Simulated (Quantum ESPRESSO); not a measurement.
# MgS (F-43m): modes at Γ and the response to a field, part 2 of 4

Which modes does MgS (F-43m) have at the zone centre?

Quantum ESPRESSO 7.5; DFT LDA, scalar-relativistic, plane waves, PseudoDojo norm-conserving pseudopotentials.

So far. Step 2 (A first look): A gap of 3.2 eV opens on this mesh, so the crystal is taken as an insulator; the start stands at -2.1 GPa. Step 4 (Self-consistent run for the response): The cell stands at -0.004 GPa, close enough for phonons.

**5. Zone-centre response**

At q = 0 one unit cell holds all displacements; symmetry groups them into irreducible representations that are solved one by one. The response to a field gives ε∞ and the Born charges, which polar modes need.

ph.in reads:

```
phonons
&INPUTPH
  prefix = 'x'
  outdir = './tmp'
  fildyn = 'g.dyn'
  tr2_ph = 1.0d-18
  epsil  = .true.
/
0.000000000000 0.000000000000 0.000000000000
```

The run is started by

```sh
> OMP_NUM_THREADS=1 mpirun -n 4 ph.x -nk 4 -in ph.in > ph.out
```

Log:

```text
[banners, grids, parts of the stress and lines that vanish by symmetry left out]
[banner, memory and clock lines left out]
Program PHONON v.7.5

     ./tmp/x.save/

     IMPORTANT: XC functional enforced from input :
     Exchange-correlation= PW
                           (   1   4   0   0   0   0   0)
     Any further DFT definition will be discarded
     Please, verify this is what you really want

     G-vector sticks info

     Reading collected, re-writing distributed wavefunctions in ./tmp/

     Number and degeneracy of irreps per q-point
       N         xq(1)         xq(2)         xq(3)   N irreps
       1   0.000000000   0.000000000   0.000000000       2
        3   3

     Calculation of q =    0.0000000   0.0000000   0.0000000

     phonons

     bravais-lattice index     =            2
     lattice parameter (alat)  =      10.5755  a.u.
     unit-cell volume          =     295.6943 (a.u.)^3
     number of atoms/cell      =            2
     number of atomic types    =            2
     kinetic-energy cut-off    =      92.0000  Ry
     charge density cut-off    =     368.0000  Ry
     convergence threshold     =      1.0E-18
     beta                      =       0.7000
     number of iterations used =            4
     Exchange-correlation= PW
                           (   1   4   0   0   0   0   0)

     celldm(1)=   10.57550  celldm(2)=    0.00000  celldm(3)=    0.00000
     celldm(4)=    0.00000  celldm(5)=    0.00000  celldm(6)=    0.00000

     crystal axes: (cart. coord. in units of alat)
               a(1) = ( -0.5000  0.0000  0.5000 )
               a(2) = (  0.0000  0.5000  0.5000 )
               a(3) = ( -0.5000  0.5000  0.0000 )

     reciprocal axes: (cart. coord. in units 2 pi/alat)
               b(1) = ( -1.0000 -1.0000  1.0000 )
               b(2) = (  1.0000  1.0000  1.0000 )
               b(3) = ( -1.0000  1.0000 -1.0000 )

     Atoms inside the unit cell:

     Cartesian axes

     site n.  atom      mass           positions (alat units)
        1  Mg     24.3050   tau(    1) = (    0.00000    0.00000    0.00000  )
        2  S      32.0600   tau(    2) = (   -0.75000    0.75000    0.75000  )

     Computing dynamical matrix for
                    q = (   0.0000000   0.0000000   0.0000000 )

     25 Sym.Ops. (with q -> -q+G )

     G cutoff = 1042.5336  (  35149 G-vectors)     FFT grid: ( 45, 45, 45)
     number of k points=    29
                       cart. coord. in units 2pi/alat
        k(    1) = (   0.0000000   0.0000000   0.0000000), wk =   0.0039062
        k(    2) = (  -0.1250000   0.1250000  -0.1250000), wk =   0.0312500
        k(    3) = (  -0.2500000   0.2500000  -0.2500000), wk =   0.0312500
        [... further k-points left out ...]

     PseudoPot. # 1 for Mg read from file:
     ./pseudo/Mg.upf
     Pseudo is Norm-conserving, Zval = 10.0
     Using radial grid of 1510 points,  4 beta functions with:
                l(1) =   0
                l(2) =   0
                l(3) =   1
                l(4) =   1

     PseudoPot. # 2 for S  read from file:
     ./pseudo/S.upf
     Pseudo is Norm-conserving + core correction, Zval =  6.0
     Using radial grid of 1132 points,  6 beta functions with:
                l(1) =   0
                l(2) =   0
                l(3) =   1
                l(4) =   1
                l(5) =   2
                l(6) =   2

     Mode symmetry, T_d (-43m)  point group:

     Electric field:
     Dielectric constant
     Born effective charges as d Force / d E

     Atomic displacements:
     There are    2 irreducible representations

     Representation     1      3 modes -  To be done

     Representation     2      3 modes -  To be done

     Alpha used in Ewald sum =   2.8000

     Electric Fields Calculation

      iter #   1   av.it.:   6.8
      thresh= 1.000E-02 alpha_mix =  0.700 |ddv_scf|^2 =  8.539E-08

      iter #   2   av.it.:  12.9
      thresh= 2.922E-05 alpha_mix =  0.700 |ddv_scf|^2 =  1.146E-08

      iter #   3   av.it.:  12.6
      thresh= 1.071E-05 alpha_mix =  0.700 |ddv_scf|^2 =  5.990E-11

      iter #   4   av.it.:  12.9
      thresh= 7.739E-07 alpha_mix =  0.700 |ddv_scf|^2 =  5.719E-13

      iter #   5   av.it.:  12.4
      thresh= 7.563E-08 alpha_mix =  0.700 |ddv_scf|^2 =  1.756E-15

      iter #   6   av.it.:  12.8
      thresh= 4.190E-09 alpha_mix =  0.700 |ddv_scf|^2 =  1.190E-17

      iter #   7   av.it.:  13.6
      thresh= 3.450E-10 alpha_mix =  0.700 |ddv_scf|^2 =  6.480E-20

     End of electric fields calculation

          Dielectric constant in cartesian axis

          (       4.212889341      -0.000000000      -0.000000000 )
          (      -0.000000000       4.212889341      -0.000000000 )
          (       0.000000000      -0.000000000       4.212889341 )

          Effective charges (d Force / dE) in cartesian axis without acoustic sum rule applied (asr)

           atom    1  Mg    Mean Z*:        1.87394
      Ex  (        1.87394        0.00000        0.00000 )
      Ey  (        0.00000        1.87394       -0.00000 )
      Ez  (        0.00000       -0.00000        1.87394 )
           atom    2  S     Mean Z*:       -1.87641
      Ex  (       -1.87641       -0.00000        0.00000 )
      Ey  (       -0.00000       -1.87641        0.00000 )
      Ez  (        0.00000        0.00000       -1.87641 )

          Effective charges Sum: Mean:       -0.00247
             -0.00247       -0.00000        0.00000
              0.00000       -0.00247        0.00000
              0.00000       -0.00000       -0.00247

          Effective charges (d Force / dE) in cartesian axis with asr applied:
           atom    1  Mg    Mean Z*:        1.87517
      E*x (        1.87517        0.00000       -0.00000 )
      E*y (        0.00000        1.87517       -0.00000 )
      E*z (        0.00000       -0.00000        1.87517 )
           atom    2  S     Mean Z*:       -1.87517
      E*x (       -1.87517       -0.00000        0.00000 )
      E*y (       -0.00000       -1.87517        0.00000 )
      E*z (        0.00000        0.00000       -1.87517 )

     Representation #   1 modes #   1   2   3

     Self-consistent Calculation

      iter #   1   av.it.:   6.8
      thresh= 1.000E-02 alpha_mix =  0.700 |ddv_scf|^2 =  1.249E-07

      iter #   2   av.it.:  13.0
      thresh= 3.535E-05 alpha_mix =  0.700 |ddv_scf|^2 =  1.520E-08

      iter #   3   av.it.:  12.6
      thresh= 1.233E-05 alpha_mix =  0.700 |ddv_scf|^2 =  1.321E-10

      iter #   4   av.it.:  12.5
      thresh= 1.149E-06 alpha_mix =  0.700 |ddv_scf|^2 =  4.245E-13

      iter #   5   av.it.:  13.1
      thresh= 6.516E-08 alpha_mix =  0.700 |ddv_scf|^2 =  6.066E-15

      iter #   6   av.it.:  13.1
      thresh= 7.788E-09 alpha_mix =  0.700 |ddv_scf|^2 =  2.860E-17

      iter #   7   av.it.:  13.5
      thresh= 5.348E-10 alpha_mix =  0.700 |ddv_scf|^2 =  5.593E-20

     End of self-consistent calculation

     Convergence has been achieved

     Representation #   2 modes #   4   5   6

     Self-consistent Calculation

      iter #   1   av.it.:   8.9
      thresh= 1.000E-02 alpha_mix =  0.700 |ddv_scf|^2 =  1.328E-06

      iter #   2   av.it.:  13.8
      thresh= 1.152E-04 alpha_mix =  0.700 |ddv_scf|^2 =  1.091E-08

      iter #   3   av.it.:  13.8
      thresh= 1.045E-05 alpha_mix =  0.700 |ddv_scf|^2 =  1.242E-09

      iter #   4   av.it.:  13.0
      thresh= 3.524E-06 alpha_mix =  0.700 |ddv_scf|^2 =  1.902E-11

      iter #   5   av.it.:  13.5
      thresh= 4.361E-07 alpha_mix =  0.700 |ddv_scf|^2 =  1.899E-13

      iter #   6   av.it.:  13.6
      thresh= 4.358E-08 alpha_mix =  0.700 |ddv_scf|^2 =  8.562E-16

      iter #   7   av.it.:  13.6
      thresh= 2.926E-09 alpha_mix =  0.700 |ddv_scf|^2 =  2.110E-17

      iter #   8   av.it.:  13.9
      thresh= 4.594E-10 alpha_mix =  0.700 |ddv_scf|^2 =  2.041E-19

     End of self-consistent calculation

     Convergence has been achieved

     Number of q in the star =    1
     List of q in the star:
          1   0.000000000   0.000000000   0.000000000

          Dielectric constant in cartesian axis

          (       4.212889341      -0.000000000      -0.000000000 )
          (      -0.000000000       4.212889341      -0.000000000 )
          (       0.000000000      -0.000000000       4.212889341 )

          Effective charges (d Force / dE) in cartesian axis without acoustic sum rule applied (asr)

           atom    1  Mg    Mean Z*:        1.87394
      Ex  (        1.87394        0.00000        0.00000 )
      Ey  (        0.00000        1.87394       -0.00000 )
      Ez  (        0.00000       -0.00000        1.87394 )
           atom    2  S     Mean Z*:       -1.87641
      Ex  (       -1.87641       -0.00000        0.00000 )
      Ey  (       -0.00000       -1.87641        0.00000 )
      Ez  (        0.00000        0.00000       -1.87641 )

          Effective charges Sum: Mean:       -0.00247
             -0.00247       -0.00000        0.00000
              0.00000       -0.00247        0.00000
              0.00000       -0.00000       -0.00247

          Effective charges (d Force / dE) in cartesian axis with asr applied:
           atom    1  Mg    Mean Z*:        1.87517
      E*x (        1.87517        0.00000       -0.00000 )
      E*y (        0.00000        1.87517       -0.00000 )
      E*z (        0.00000       -0.00000        1.87517 )
           atom    2  S     Mean Z*:       -1.87517
      E*x (       -1.87517       -0.00000        0.00000 )
      E*y (       -0.00000       -1.87517        0.00000 )
      E*z (        0.00000        0.00000       -1.87517 )

     Diagonalizing the dynamical matrix

     q = (    0.000000000   0.000000000   0.000000000 )

 **************************************************************************
     freq (    1) =       0.144435 [THz] =       4.817834 [cm-1]
     freq (    2) =       0.144435 [THz] =       4.817834 [cm-1]
     freq (    3) =       0.144435 [THz] =       4.817834 [cm-1]
     freq (    4) =      10.293667 [THz] =     343.359756 [cm-1]
     freq (    5) =      10.293667 [THz] =     343.359756 [cm-1]
     freq (    6) =      10.293667 [THz] =     343.359756 [cm-1]
 **************************************************************************

     Mode symmetry, T_d (-43m)  point group:

     freq (   1-   3) =          4.8  [cm-1]   --> T_2  G_15 P_4   I+R
     freq (   4-   6) =        343.4  [cm-1]   --> T_2  G_15 P_4   I+R
```

Wall time 99 s (4 MPI ranks of Intel Xeon Platinum 8488C (Sapphire Rapids), shared host); 6.6 min of CPU time.

Numbers from this step:

* miss of the charge sum rule: 0.002470 e
* largest acoustic frequency at the zone centre before the sum rule: 4.82 cm⁻¹
* highest optical zone-centre mode (no LO-TO term): 343.4 cm⁻¹
* lowest optical zone-centre mode: 343.4 cm⁻¹
* mean high-frequency dielectric constant: 4.213
* largest Born charge in size (third of the trace): 1.876 e

Born charge (rows field, columns displacement), before the sum rule (e), principal values of the symmetric part by kind of site:

```
atom  atoms with these values    low  middle   high   mean
 Mg1                        1   1.87    1.87   1.87   1.87
  S2                        1  -1.88   -1.88  -1.88  -1.88
```

In full for Mg1:

```
1.87 0.00 0.00
0.00 1.87 0.00
0.00 0.00 1.87
```

High-frequency dielectric tensor:

```
4.21 0.00 0.00
0.00 4.21 0.00
0.00 0.00 4.21
```

The acoustic modes at Γ come out as far as 4.8 cm⁻¹ from zero, where they should vanish, a small numerical error; the Born charges miss their sum rule by 0.0025 e, which is good.

**6. Zone-centre analysis**

A rigid shift of the crystal must cost nothing, but grids and finite bases break this; the acoustic sum rule is imposed before the matrix is diagonalised again. With Born charges the intensities follow, and the static dielectric tensor.

dynmat.in reads:

```
&INPUT
  fildyn = 'g.dyn'
  asr    = 'simple'
  fileig = 'dynmat.eig'
  lperm  = .true.
/
```

The run is started by

```sh
> dynmat.x -in dynmat.in > dynmat.out
```

Log:

```text
[banner, memory and clock lines left out]
Program DYNMAT v.7.5

     Reading Dynamical Matrix from file g.dyn
     ...Force constants read
     ...epsilon and Z* read
     A direction for q was not specified:TO-LO splitting will be absent

     Polarizability (A^3 units)
     multiply by 0.482867 for Clausius-Mossotti correction
        11.202946   -0.000000    0.000000
        -0.000000   11.202946   -0.000000
        -0.000000   -0.000000   11.202946

     IR activities are in (D/A)^2/amu units

# mode   [cm-1]    [THz]      IR
    1     -0.00   -0.0000    0.0000
    2     -0.00   -0.0000    0.0000
    3     -0.00   -0.0000    0.0000
    4    343.32   10.2923    5.8682
    5    343.32   10.2923    5.8682
    6    343.32   10.2923    5.8682

Electronic dielectric permittivity tensor (relative, adimensional)
         4.212889   -0.000000    0.000000
        -0.000000    4.212889   -0.000000
        -0.000000   -0.000000    4.212889

 ... with zone-center polar mode contributions
         6.636279    0.000000    0.000000
         0.000000    6.636279    0.000000
         0.000000    0.000000    6.636279
```

It took 0.79 s on 1 thread.

This step gave:

- highest optical zone-centre mode (no LO-TO term): 343.3 cm⁻¹
- lowest optical zone-centre mode: 343.3 cm⁻¹
- mean static dielectric constant: 6.636

Unit eigenvectors of the mass-weighted matrix after the sum rule; no LO-TO term. The modes at Γ (shares of kinetic energy by element, %):

```csv
mode,frequency (cm⁻¹),symmetry,Mg %,S %
1,0.0,acoustic,43,57
2,0.0,acoustic,43,57
3,0.0,acoustic,43,57
4,343.3,T2,57,43
5,343.3,T2,57,43
6,343.3,T2,57,43
```

Displacements in mode 5 (343.3 cm⁻¹), the largest set to 1:
```
Mg1  0.00  0.00  1.00
S2   0.00  0.00 -0.76
```

Degenerate modes summed, no LO-TO term. Infrared lines, with heights relative to the strongest:

| position (cm⁻¹) | lines merged | label | IR intensity, relative |
| --- | --- | --- | --- |
| 343 | 3 | T2 | 100 |

Static dielectric tensor (ions relaxed, fixed cell):

```
6.64 0.00 0.00
0.00 6.64 0.00
0.00 0.00 6.64
```

The rule moves no optical mode by more than 0.1 cm⁻¹.

**7. The LO-TO splitting (1 0 0)**

A longitudinal polar mode sets up a macroscopic field that stiffens it; the term hangs on the direction from which q goes to zero.

dynmat.in reads:

```
&INPUT
  fildyn = 'g.dyn'
  asr    = 'simple'
  fileig = 'dynmat.eig'
  q(1)   = 1.0
  q(2)   = 0.0
  q(3)   = 0.0
/
```

The run is started by

```sh
> dynmat.x -in dynmat.in > dynmat.out
```

Log:

```text
[banner, memory and clock lines left out]
Program DYNMAT v.7.5

     Reading Dynamical Matrix from file g.dyn
     ...Force constants read
     ...epsilon and Z* read

     Polarizability (A^3 units)
     multiply by 0.482867 for Clausius-Mossotti correction
        11.202946   -0.000000    0.000000
        -0.000000   11.202946   -0.000000
        -0.000000   -0.000000   11.202946

     IR activities are in (D/A)^2/amu units

# mode   [cm-1]    [THz]      IR
    1     -0.00   -0.0000    0.0000
    2     -0.00   -0.0000    0.0000
    3      0.00    0.0000    0.0000
    4    343.32   10.2923    5.8682
    5    343.32   10.2923    5.8682
    6    430.89   12.9177    5.8682
```

It took 0.71 s on 1 thread.

Read from the output:

```
highest mode moved by the LO-TO term : 430.9 cm⁻¹
```

Zone-centre frequencies as printed; negative means imaginary. Modes:

```
mode  frequency (cm⁻¹)
   1                 0
   2                 0
   3                 0
   4             343.3
   5             343.3
   6             430.9
```

The field moves one mode, from 343 to 431 cm⁻¹; the others stay.

**8. Self-consistent run for the response, volume × 0.94**

Bonds stiffen under compression, so frequencies follow the volume; the atoms are not relaxed anew.

scf.in reads:

```
&CONTROL
  calculation = 'scf'
  prefix      = 'x'
  outdir      = './tmp'
  pseudo_dir  = './pseudo'
  tprnfor     = .true.
  tstress     = .true.
/
&SYSTEM
  ibrav       = 2
  celldm(1)   = 10.35961456
  nat         = 2
  ntyp        = 2
  ecutwfc     = 92.0
  occupations = 'fixed'
  nbnd        = 10
/
&ELECTRONS
  conv_thr         = 1.0d-12
  mixing_beta      = 0.7
  electron_maxstep = 100
/
ATOMIC_SPECIES
 Mg     24.3050  Mg.upf
 S      32.0600  S.upf
ATOMIC_POSITIONS crystal
 Mg     0.000000000   0.000000000   0.000000000
 S      0.750000000   0.750000000   0.750000000
K_POINTS automatic
 8 8 8 0 0 0
```

The run is started by

```sh
> OMP_NUM_THREADS=1 mpirun -n 4 pw.x -nk 4 -in scf.in > scf.out
```

Log:

```text
[banners, grids, parts of the stress and lines that vanish by symmetry left out]
[banner, memory and clock lines left out]
Program PWSCF v.7.5

[...]
kinetic-energy cutoff     =      92.0000  Ry
     charge density cutoff     =     368.0000  Ry
     scf convergence threshold =      1.0E-12
[...]
Exchange-correlation= SLA  PW   NOGX NOGC
                           (   1   4   0   0   0   0   0)
[...]
24 Sym. Ops. (no inversion) found
[...]
number of k points=    29
[...]
End of self-consistent calculation
[...]
highest occupied, lowest unoccupied level (ev):     3.7536    7.3222
!    total energy              =    -140.88371509 Ry
[...]
convergence has been achieved in  11 iterations
[...]
atom    1 type  1   force =     0.00000000    0.00000000    0.00000000
     atom    2 type  2   force =     0.00000000    0.00000000   -0.00000000
     Total force =     0.000000     Total SCF correction =     0.000000
[...]
total   stress  (Ry/bohr**3)                   (kbar)     P=       43.04
[...]
XML data file, charge density, pseudopotentials, collected wavefunctions
```

Elapsed: 6.6 s, on 4 MPI ranks.

This step gave:

- volume per atom: 20.59 Å³
- pressure: 4.304 GPa
- gap on the k-mesh: 3.569 eV

(Part 2 of 4 ends here.)

[Host names and launcher messages were left out of these logs when they were recorded.]

[Logs are printed without paths, hosts, clocks, repeated set-up lines and the standing remarks that a program may print on its own settings, such as how far it seeks lower states.]

[Hosts, paths, dates, database ids (printed as entryN), source tags and the programs' standing remarks are cut or masked in the printed files.]
